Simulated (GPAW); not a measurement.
Computed results, one entry a study.

STM contrast on C/Pt(111). The cell holds 5 atoms: 4 Pt and 1 C. Its edges and angles: a = 2.772 Å, b = 2.772 Å, c = 26.180 Å, α = 90.0°, β = 90.0°, γ = 60.0°. Vacuum lies along c. The calculation used GPAW, PAW setups; slab in vacuum (and 1 further level or step) in GPAW 26.7.0, with mode pw, cutoff 500 eV, PBE, k mesh (13, 13), fermi-dirac smearing, smearing width 0.1 eV, nbands 160, dipole on, probe 6.8 Å, height 4 Å, STM (-2, -1, 1.5) V in one of its runs. The work function, upper and lower face is 6.187 and 5.701 eV and the dipole along the normal is -0.0178 e Å. The corrugation at -2 V is 0.115 Å, the corrugation at -1 V is 0.109 Å and the corrugation at 1.5 V is 0.0372 Å. It took 3 runs, 42 min in all on 1 thread of Arm Neoverse V1, shared host (the runs of this entry). The corrugation at constant current is largest at -2 V, where the tip height varies by 0.11 Å over the cell. Negative sample bias images filled states, positive bias empty ones. The two faces differ by 0.49 eV, the step that the slab's dipole makes (e p/(ε0 A) gives 0.48 eV), so the dipole layer is needed. The images are of Tersoff-Hamann type: an s-wave tip, no tip-sample forces, heights closer than in a microscope. The in-plane lattice was kept as typed, which isn't the functional's own and leaves some strain; spin-orbit coupling and temperature are left out.

[Hosts, paths, dates, database ids (printed as entryN), source tags and the programs' standing remarks are cut or masked in the printed files.]
